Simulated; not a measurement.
## Simulated STM of Cr2CO2 MXene, 2 layers, AA

Aim: Tersoff-Hamann images and vacuum spectra of Cr2CO2 MXene, 2 layers, AA.

Method: plane-wave DFT, PBE-D3(BJ), built-in PAW, in the first sound run; inputs show where later runs differ.

## (1) Set-up

The cell holds 10 atoms: 4 O, 4 Cr and 2 C. Cell: a = 2.836 Å, b = 2.836 Å, c = 53.618 Å, α = 90.0°, β = 90.0°, γ = 120.0°. Vacuum lies along c.

## (2) Relaxing the slab

The starting cell is a guess, so the in-plane lattice and the atoms are relaxed first, with the slab cut off from its images along the normal.

The input, input.yaml:

```yaml
crystal:
  lattice:
    - [2.835976, 0.0, 0.0]
    - [-1.417988, 2.4560272605, 0.0]
    - [0.0, 0.0, 53.6175776963]
  atoms:
    - { symbol: O, position: [0.3333333333, 0.6666666667, 0.3944601921] }
    - { symbol: Cr, position: [0.6666666667, 0.3333333333, 0.4128383788], spin: 2.0 }
    - { symbol: C, position: [0.0, 0.0, 0.433708411] }
    - { symbol: Cr, position: [0.3333333333, 0.6666666667, 0.4545784432], spin: 2.0 }
    - { symbol: O, position: [0.6666666667, 0.3333333333, 0.4729566298] }
    - { symbol: O, position: [0.3333333333, 0.6666666667, 0.5270433702] }
    - { symbol: Cr, position: [0.6666666667, 0.3333333333, 0.5454215568], spin: 2.0 }
    - { symbol: C, position: [0.0, 0.0, 0.566291589] }
    - { symbol: Cr, position: [0.3333333333, 0.6666666667, 0.5871616212], spin: 2.0 }
    - { symbol: O, position: [0.6666666667, 0.3333333333, 0.6055398079] }
  periodic: [true, true, false]
magnetization:
  spin_polarized: true
kpoints:
  mp_grid: { grid: [11, 11, 1] }
hamiltonian:
  xc: pbe
  dispersion: d3bj
scf:
  occupations: { method: fermi_dirac, width: 0.05 }
  convergence: { dr2_threshold: 1.0e-09 }
relax:
  f_tol: 0.015
  max_steps: 90
  cell: {}
output:
  write_potential: true
  write_density: true
  volumetric_format: npy
```

On the command line:

```
$ dft run input.yaml --threads 4 --pin off --max-ram 6144MiB --backend cpu --events-out ev --progress --plain --runs-dir out
```

Numbers of over 12 decimals in the logs are rounded to 6 here.

What it wrote:

```text
Warning: relax.cell: scf.convergence.dr2_threshold = 1e-9 eV is looser than the 2.20051478442e-10 eV advised for a relaxation that steers and ends on the stress (1e-10 eV for each atom of the cell: 10, times the square of relax.cell.stress_2d_tol = 0.05 N/m over 21.3 Å (the atoms' height at the walk's start and 5 Å past either face), 2.345e-2 GPa, over a crystal's default 0.05). What an SCF threshold leaves in a stress goes as its square root, and in the free energy as the threshold itself, and one threshold admits the most on a small cell: [figures from the program's tests cut] Set scf.convergence.dr2_threshold to 2.20051478442e-10 eV or tighter. [rest of the remark cut]
Engine: dft, aarch64-unknown-linux-gnu
Pseudopotentials: kind: paw
Pseudopotential: O, paw, valence charge 6, recommended cutoff 420 eV (normal), O.paw
Pseudopotential: Cr, paw, valence charge 14, recommended cutoff 420 eV (normal), Cr.paw
Pseudopotential: C, paw, valence charge 4, recommended cutoff 420 eV (normal), C.paw
Functional definition: PBE
  parameter kappa = 0.804
  parameter beta = 0.066725
  exchange = pbe_x(kappa = kappa, mu = beta*pi^2/3)
  correlation = pbe_c(beta = beta)
Crystal: 10 atoms, lattice volume = 373.459 Å³
Basis set: ecut = 420 eV, 7367 PW (Γ), exchange–correlation on 40×40×720 points (8 copies of the dense FFT grid, shifted against one another)
Bands: 58, of which v1, the nominal top of the filled ones, is band 44 counted from 1 (43 counted from 0)
Symmetry: 12 space group operations
Space group: P-3m1 (ITA 164), of the structure as read, at distance tolerance 7.2e-5 Å
Magnetic group: BNS 164.85 (UNI 1315), of the structure as read, at distance tolerance 7.2e-5 Å
k-points: 16 of 121
Non-local potential: O, projectors of the file, l = 0: 2, l = 1: 2, l = 2: 1
Non-local potential: Cr, projectors of the file, l = 0: 3, l = 1: 2, l = 2: 3, l = 3: 1
Non-local potential: C, projectors of the file, l = 0: 2, l = 1: 2, l = 2: 1
PAW form: soft (Blöchl's): semilocal exchange-correlation on the pseudo side does not see the compensation charge
PAW one-centre angular grid: O, 110 points (default); XC on 64 Gauss nodes
PAW one-centre angular grid: Cr, 590 points (default); XC on 64 Gauss nodes
PAW one-centre angular grid: C, 110 points (default); XC on 64 Gauss nodes
Initial density: superposition of atomic densities (neutral atoms: chi_scale 0, normalization atom)
Starting moments: Σ|m| = 8 μB on 4 of 10 sites
Initial wavefunctions: pseudopotential atomic-orbital guess
Functional: x = pbe(κ = 0.804, μ = 0.219515), c = pbe(β = 0.066725)
SCF iter   1: F=—  HF=-16305.967319 eV  |F-HF|=—  |Δ(HF+E_count)|=         —  Δρ=9.21e-2 (↑9.21e-2 ↓7.07e-2)  dr2=1.01e2  dr2_m=1.16e0  M=4.894 μB ∫|m|=5.360 μB  β_m=0.30  ethr=3.10e-3  ⟨swp⟩=14.2  Hψ=12324  notcnv=0
Mixer restart at iter 1: flushing history
preconditioner: auto → LDOS  [metal: Δε(μ)=0.063 eV  Ē_g=10.958 eV  σ=0.050 eV  W_gap=0.30  n_scr=36 (ndim 8)  ℏωp=14.4 eV  f_vac=0.733  D(μ)=6.73/eV (n_scr^D=30)]
spin=Collinear: LDOS preconditioning applied to the charge; magnetization (m = ρ↑ − ρ↓) channel mixes plain (no charge-response kernel on spin).
SCF iter   2: F=—  HF=-16289.454212 eV  |F-HF|=—  |Δ(HF+E_count)|=    1.65e1  Δρ=4.92e-2 (↑4.92e-2 ↓4.24e-2)  dr2=3.40e1  dr2_m=2.88e-1  M=5.098 μB ∫|m|=5.673 μB  β_m=0.48  ethr=3.10e-3  ⟨swp⟩=5.2  Hψ=5406  notcnv=0  defer=124
SCF iter   3: F=—  HF=-16283.189284 eV  |F-HF|=—  |Δ(HF+E_count)|=    6.26e0  Δρ=9.40e-3 (↑9.40e-3 ↓7.02e-3)  dr2=3.05e-1  dr2_m=4.05e-2  M=5.130 μB ∫|m|=6.029 μB  β_m=0.61  ethr=3.10e-3  ⟨swp⟩=4.8  Hψ=5511  notcnv=0  defer=125
SCF iter   4: F=—  HF=-16283.254976 eV  |F-HF|=—  |Δ(HF+E_count)|=   6.57e-2  Δρ=5.03e-3 (↑5.03e-3 ↓3.77e-3)  dr2=2.66e-1  dr2_m=6.67e-3  M=4.944 μB ∫|m|=5.848 μB  β_m=0.59  ethr=3.46e-4  ⟨swp⟩=4.2  Hψ=5161  notcnv=0  defer=94
SCF iter   5: F=—  HF=-16283.239899 eV  |F-HF|=—  |Δ(HF+E_count)|=         —  Δρ=3.44e-3 (↑3.44e-3 ↓2.06e-3)  dr2=1.07e-2  dr2_m=2.44e-2  M=4.681 μB ∫|m|=5.585 μB  β_m=0.59  ethr=3.02e-4  ⟨swp⟩=3.0  Hψ=3300  notcnv=0  defer=94
SCF iter   6: F=—  HF=-16283.241914 eV  |F-HF|=—  |Δ(HF+E_count)|=   2.02e-3  Δρ=1.35e-3 (↑1.09e-3 ↓1.35e-3)  dr2=2.44e-3  dr2_m=4.63e-3  M=4.674 μB ∫|m|=5.573 μB  β_m=0.79  ethr=1.21e-5  ⟨swp⟩=3.2  Hψ=4438  notcnv=0  defer=94
SCF iter   7: F=—  HF=-16283.242603 eV  |F-HF|=—  |Δ(HF+E_count)|=   6.89e-4  Δρ=6.67e-4 (↑2.42e-4 ↓6.67e-4)  dr2=1.67e-3  dr2_m=5.42e-4  M=4.637 μB ∫|m|=5.520 μB  β_m=0.70  ethr=2.77e-6  ⟨swp⟩=3.3  Hψ=3658  notcnv=0  defer=94
SCF iter   8: F=—  HF=-16283.242716 eV  |F-HF|=—  |Δ(HF+E_count)|=   1.13e-4  Δρ=3.48e-4 (↑2.24e-4 ↓3.48e-4)  dr2=2.82e-4  dr2_m=2.49e-4  M=4.609 μB ∫|m|=5.483 μB  β_m=0.85  ethr=1.89e-6  ⟨swp⟩=2.7  Hψ=2916  notcnv=0  defer=94
SCF iter   9: F=—  HF=-16283.242999 eV  |F-HF|=—  |Δ(HF+E_count)|=   2.83e-4  Δρ=2.33e-4 (↑2.33e-4 ↓7.27e-5)  dr2=1.82e-4  dr2_m=4.83e-5  M=4.584 μB ∫|m|=5.449 μB  β_m=0.73  ethr=3.21e-7  ⟨swp⟩=3.5  Hψ=4336  notcnv=0  defer=94
SCF iter  10: F=—  HF=-16283.242951 eV  |F-HF|=—  |Δ(HF+E_count)|=   4.77e-5  Δρ=2.39e-5 (↑1.71e-5 ↓2.39e-5)  dr2=2.20e-6  dr2_m=6.32e-7  M=4.585 μB ∫|m|=5.449 μB  β_m=0.76  ethr=2.06e-7  ⟨swp⟩=3.4  Hψ=3768  notcnv=0  defer=94
SCF iter  11: F=—  HF=-16283.243005 eV  |F-HF|=—  |Δ(HF+E_count)|=   5.42e-5  Δρ=4.96e-6 (↑4.96e-6 ↓4.94e-6)  dr2=3.75e-7  dr2_m=1.89e-8  M=4.586 μB ∫|m|=5.451 μB  β_m=0.75  ethr=2.50e-9  ⟨swp⟩=4.3  Hψ=5120  notcnv=0  defer=94
SCF iter  12: F=—  HF=-16283.243006 eV  |F-HF|=—  |Δ(HF+E_count)|=   4.47e-7  Δρ=2.08e-6 (↑2.08e-6 ↓1.31e-6)  dr2=1.02e-8  dr2_m=7.01e-9  M=4.586 μB ∫|m|=5.451 μB  β_m=0.74  ethr=4.26e-10  ⟨swp⟩=3.1  Hψ=3287  notcnv=0  defer=94
SCF iter  13: F=—  HF=-16283.243006 eV  |F-HF|=—  |Δ(HF+E_count)|=   1.41e-7  Δρ=7.89e-7 (↑7.89e-7 ↓4.93e-7)  dr2=1.30e-9  dr2_m=8.54e-10  M=4.586 μB ∫|m|=5.451 μB  β_m=0.80  ethr=1.16e-11  ⟨swp⟩=3.9  Hψ=4610  notcnv=0  defer=94
SCF iter  14: F=—  HF=-16283.243006 eV  |F-HF|=—  |Δ(HF+E_count)|=   1.21e-8  Δρ=4.07e-7 (↑4.07e-7 ↓1.81e-7)  dr2=3.51e-10  dr2_m=2.53e-10  M=4.586 μB ∫|m|=5.451 μB  β_m=0.83  ethr=1.48e-12  ⟨swp⟩=3.4  Hψ=4259  notcnv=0  defer=94
SCF iter  15: F=-16283.243006 eV  HF=-16283.243006 eV  |F-HF|=5.22e-10  |Δ(HF+E_count)|=  6.77e-10  Δρ=1.92e-7 (↑1.92e-7 ↓5.86e-8)  dr2=4.70e-10  dr2_m=2.17e-11  M=4.586 μB ∫|m|=5.451 μB  ethr=1.00e-12  ⟨swp⟩=8.7  Hψ=12688  notcnv=0
SCF 1 converged in 15 iterations: F = -16283.243006 eV  dr2 = 4.70e-10
[...]
relax step   9: F+E_penalty+E_count = -16283.73200026 eV  Δ(F+E_penalty+E_count) = +3.019e-4 eV  max|allowed force component| = 3.614e-3 eV/Å  Δτ_max = 0.0038 Å  P = +0.029 N/m  Ω = 384.473 Å³  energy of the carried Pulay correction = -3.980e-4 eV  fix = [c, alpha, beta]  reactions: c +0.000 N/m  (9 SCF iters, accepted)
iter 1 solved again at ethr=1.00e-7 eV; its pass at ethr=3.10e-3 eV (dr2=8.80e-5 eV) is discarded
SCF iter   1: F=—  HF=-16283.731630 eV  |F-HF|=—  |Δ(HF+E_count)|=         —  Δρ=1.89e-5 (↑1.89e-5 ↓1.08e-5)  dr2=8.41e-8  dr2_m=7.34e-8  M=7.913 μB ∫|m|=9.055 μB  β_m=0.65  ethr=1.00e-7  ⟨swp⟩=6.6  Hψ=20951  notcnv=0
preconditioner: auto → LDOS  [metal: Δε(μ)=0.021 eV  Ē_g=8.636 eV  σ=0.050 eV  W_gap=0.10  n_scr=30 (ndim 8)  ℏωp=14.2 eV  f_vac=0.738  D(μ)=4.97/eV (n_scr^D=26)]
spin=Collinear: LDOS preconditioning applied to the charge; magnetization (m = ρ↑ − ρ↓) channel mixes plain (no charge-response kernel on spin).
SCF iter   2: F=—  HF=-16283.732232 eV  |F-HF|=—  |Δ(HF+E_count)|=   6.02e-4  Δρ=6.67e-6 (↑6.67e-6 ↓3.86e-6)  dr2=3.18e-8  dr2_m=9.10e-9  M=7.913 μB ∫|m|=9.055 μB  β_m=0.60  ethr=9.56e-11  ⟨swp⟩=4.9  Hψ=6116  notcnv=0
SCF iter   3: F=—  HF=-16283.732371 eV  |F-HF|=—  |Δ(HF+E_count)|=   1.39e-4  Δρ=1.65e-6 (↑1.65e-6 ↓9.31e-7)  dr2=2.01e-9  dr2_m=6.27e-10  M=7.913 μB ∫|m|=9.055 μB  β_m=0.65  ethr=3.62e-11  ⟨swp⟩=3.8  Hψ=3853  notcnv=0
SCF iter   4: F=—  HF=-16283.732394 eV  |F-HF|=—  |Δ(HF+E_count)|=   2.34e-5  Δρ=9.81e-8 (↑9.81e-8 ↓8.24e-8)  dr2=4.36e-11  dr2_m=1.15e-11  M=7.913 μB ∫|m|=9.055 μB  β_m=0.66  ethr=2.28e-12  ⟨swp⟩=4.8  Hψ=4786  notcnv=0
SCF iter   5: F=-16283.732394 eV  HF=-16283.732394 eV  |F-HF|=4.37e-9  |Δ(HF+E_count)|=   1.97e-7  Δρ=7.23e-8 (↑7.23e-8 ↓5.07e-8)  dr2=8.07e-11  dr2_m=3.06e-12  M=7.913 μB ∫|m|=9.055 μB  ethr=1.00e-12  ⟨swp⟩=12.8  Hψ=13380  notcnv=0
SCF 10 converged in 5 iterations: F = -16283.732394 eV  dr2 = 8.07e-11
relax step  10: F+E_penalty+E_count = -16283.73239421 eV  Δ(F+E_penalty+E_count) = -3.940e-4 eV  max|allowed force component| = 3.660e-3 eV/Å  Δτ_max = 0.0000 Å  P = +0.034 N/m  Ω = 384.473 Å³  fix = [c, alpha, beta]  reactions: c +0.000 N/m  stress off target by 3.36e-2 N/m on what of the cell is left free  SCF on the basis re-selected at this cell (its energy is not comparable with the rows above)  (5 SCF iters)
basis re-selected at this cell: Δ(F+E_penalty+E_count) = -3.940e-4 eV, ΔP = +0.005 N/m vs the last step (what re-selecting the basis moved, of the pressure what is left beyond the Pulay correction that the steps carried, after the strain that the cell walked since its last selection, with what the two solves' SCF thresholds leave and, on support functions, any second-order correction that the steps lacked; it is no m [...]
WARN: The output density's exchange-correlation potential varies sharply where the density is thin. Do not read a vacuum level from v_tot or v_xc, or from such a field of the output density. On a cell that repeats whose density bears no net charge and no dipole along the vacuum's axis use v_es (v_loc + v_h of the components); under efield.dipole_correction with no amplitude use v_es + v_field, which holds any externa [...]
an SCF from antiferromagnetic starting moments (0.00, -2.07, 0.00, -2.07, 0.00, 0.00, 2.07, 0.00, 2.07, 0.00 Bohr magnetons, atom by atom) was not made, so that it is not known whether that order lies lower: the deck asks for what bars it, or types moments that do (magnetization.spin_polarized, in the input reference, names some of the keys), or the run goes by scf.lower_state_search: light, the default, which as a rule tries one only behind a close that has lost an order of both signs, or on which an open d or half-filled 4f shell of a PAW file has lost a moment that was set nearer to Hund's than to what is left; [rest of the remark cut]
SCF converged after 5 iterations
Magnetization: 7.9134 μB (47.9567 up, 40.0433 down)
Absolute magnetization: 9.0583 μB (∫|ρ↑−ρ↓|, with the PAW one-centre terms)
Spin contamination: 0.2489 ħ² per cell (⟨S²⟩ above its minimum at these occupations)
Per-site moments (μB) at R_I (Å): [(-0.00398261, 0.785532), (1.712874, 0.785532), (-0.209906, 0.863713), (1.712070, 0.784647), (-0.00517925, 0.784647), (-0.00517925, 0.784647), (1.712070, 0.784647), (-0.209906, 0.863713), (1.712874, 0.785532), (-0.00398261, 0.785532)]
Free energy (F): -16283.732394 eV
Harris-Foulkes:  -16283.732394 eV  (|F-HF|=4.37e-9)
Internal energy: -16283.691250 eV  (E = F + TS)
E sigma→0 (E₀):  -16283.711822 eV
Entropy (-TS):   -0.041144 eV (-4.114 meV/atom)
Fermi energy:    -6.252137 eV
--- Per-component energies (eV) ---
  E_band       = -2546.844597
  E_kinetic    = 2239.684844
  E_local      = -886140.492868  (includes V_loc(G=0)·N_el)
  E_nonlocal   = 560.635015
  E_hartree    = 441551.060007
  E_xc         = -947.650704
  E_vxc        = -1205.355668  (∫ρ·V_xc dr)
  E_paw        = -5606.021309  (= ΣΔE_a)
  E_vpaw       = -1103.448010  (= ΣTr[D̂ρ^β])
  E_aug_tail   = 0.011572  (compensation charges beyond the density's cutoff)
  E_ewald      = 432061.066389
  E_disp       = -1.984196  (pairwise vdW)
  E_smearing   = -0.041144  (= −TS)
  E_closure    = 0.000000  (closes the sum)
  Σ components = -16283.732394   (vs F -16283.732394, Δ=0.00e0)
--- Forces (eV/Å), atoms counted from 1 ---
  atom   1  O      0.00000000     0.00000000    -0.00000717
  atom   2  Cr     0.00000000     0.00000000     0.00365970
  atom   3  C     -0.00000000    -0.00000000     0.00116438
  atom   4  Cr    -0.00000000    -0.00000000    -0.00280500
  atom   5  O      0.00000000    -0.00000000    -0.00264728
  atom   6  O      0.00000000     0.00000000     0.00264728
  atom   7  Cr     0.00000000     0.00000000     0.00280500
  atom   8  C      0.00000000     0.00000000    -0.00116438
  atom   9  Cr     0.00000000    -0.00000000    -0.00365970
  atom  10  O      0.00000000    -0.00000000     0.00000717
  max |Σ_I F_I| component: 3.69e-17 eV/Å
--- 2D stress c σ (N/m, compression-positive) ---
        0.033601      -0.000000       0.000000
        0.000000       0.033601      -0.000000
        0.000000      -0.000000       0.000000
  P = ½ c Tr σ = 0.0336 N/m
--- Band table (eV; the first three rows and the last of 32) ---
  k-point 0 ↑: bands = [... 40 lower, -7.5087, -7.5087, -7.5038, -7.5038, -6.6230, -6.6230, -6.6114, -6.6073, ... 10 higher]
  k-point 1 ↑: bands = [... 40 lower, -7.5334, -7.5197, -7.5131, -7.3329, -6.9242, -6.9006, -6.3625, -6.3469, ... 10 higher]
  k-point 2 ↑: bands = [... 40 lower, -7.5274, -7.5211, -7.3630, -7.2491, -6.9045, -6.8754, -6.0707, -6.0118, ... 10 higher]
  k-point 15 ↓: bands = [... 40 lower, -5.4191, -5.4055, -4.9710, -4.9542, -4.8800, -4.8576, -4.2343, -4.2303, ... 10 higher]
  the weakly bound empty levels are not read free of the cell's end (no_gap_told)
--- Relaxed structure (8 steps of the walk, 8 accepted, 2 SCFs on fresh bases) ---
  F+E_penalty+E_count = -16283.73239421 eV   max|allowed force component| = 3.660e-3 eV/Å   (the final SCF, on the basis selected at the relaxed cell)
  cell:  # Å, volume = 384.4729 Å³
    - [2.877491, 0.0, 0]
    - [-1.438746, 2.491980, 0]
    - [0, 0, 53.6175776963]
  atoms:
    - { symbol: O, position: [0.333333, 0.666667, 0.393760] }
    - { symbol: Cr, position: [0.666667, 0.333333, 0.411121] }
    - { symbol: C, position: [4.772947054573939e-19, 9.54589410914812e-19, 0.434890] }
    - { symbol: Cr, position: [0.333333, 0.666667, 0.458667] }
    - { symbol: O, position: [0.666667, 0.333333, 0.475946] }
    - { symbol: O, position: [0.333333, 0.666667, 0.524054] }
    - { symbol: Cr, position: [0.666667, 0.333333, 0.541333] }
    - { symbol: C, position: [-4.77294705457401e-19, -9.545894109148126e-19, 0.565110] }
    - { symbol: Cr, position: [0.333333, 0.666667, 0.588879] }
    - { symbol: O, position: [0.666667, 0.333333, 0.606240] }
```

The job ended after 2.2 min (4 threads of Arm Neoverse V2, shared host; peak memory 1.3 GiB).

The steps of the relaxation:

| step | energy less that of the first step (eV) | largest force component (eV/Å) | volume (Å³) |
| --- | --- | --- | --- |
| 1 | 0.0000 | 0.8117 | 373.46 |
| 2 | -0.2620 | 0.6297 | 368.01 |
| 3 | -0.3379 | 0.6344 | 371.11 |
| 4 | -0.3772 | 0.6064 | 391.38 |
| 5 | -0.4514 | 0.3847 | 382.04 |
| 6 | -0.4722 | 0.1420 | 384.79 |
| 7 | -0.4759 | 0.0073 | 384.09 |
| 8* | -0.4893 | 0.0061 | 384.09 |
| 9 | -0.4890 | 0.0036 | 384.47 |
| 10* | -0.4894 | 0.0037 | 384.47 |

Relaxation steps marked * repeat the geometry before them on a plane-wave basis chosen anew for their cell, so energy and pressure can jump there.

Forces are held to the 12 operations that the run works with; a distortion that breaks them can't arise in this run.

| cell as run | before | after | change |
| --- | --- | --- | --- |
| a (Å) | 2.836 | 2.877 | +1.5 % |
| b (Å) | 2.836 | 2.877 | +1.5 % |

The atoms that moved most (Å, along periodic axes as changes of fractional coordinates times the final cell, across vacuum about the mean position):

| atom | dx | dy | dz | length |
| --- | --- | --- | --- | --- |
| Cr4 | 0.000 | 0.000 | 0.219 | 0.219 |
| Cr7 | 0.000 | 0.000 | -0.219 | 0.219 |
| O5 | 0.000 | 0.000 | 0.160 | 0.160 |
| O6 | 0.000 | 0.000 | -0.160 | 0.160 |
| Cr2 | 0.000 | 0.000 | -0.092 | 0.092 |
| Cr9 | 0.000 | 0.000 | 0.092 | 0.092 |
| C3 | 0.000 | 0.000 | 0.063 | 0.063 |
| C8 | 0.000 | 0.000 | -0.063 | 0.063 |

Numbers from this step:

| Quantity | Value |
| --- | --- |
| energy at zero smearing | -16283.7118 eV |
| total moment | 7.913 μB |

Site moment by atom:

| atom | site moment (μB) |
| --- | --- |
| O1 | 0.00 |
| Cr2 | 1.71 |
| C3 | -0.21 |
| Cr4 | 1.71 |
| O5 | -0.01 |
| O6 | -0.01 |
| Cr7 | 1.71 |
| C8 | -0.21 |
| Cr9 | 1.71 |
| O10 | 0.00 |

The lattice constant a goes from 2.836 to 2.877 Å.

(Continued in part 2 of 3.)

[Logs are printed without paths, hosts, clocks, repeated set-up lines and the standing remarks that a program may print on its own settings, such as how far it seeks lower states.]

[Hosts, paths, dates, database ids (printed as entryN), source tags and the programs' standing remarks are cut or masked in the printed files.]
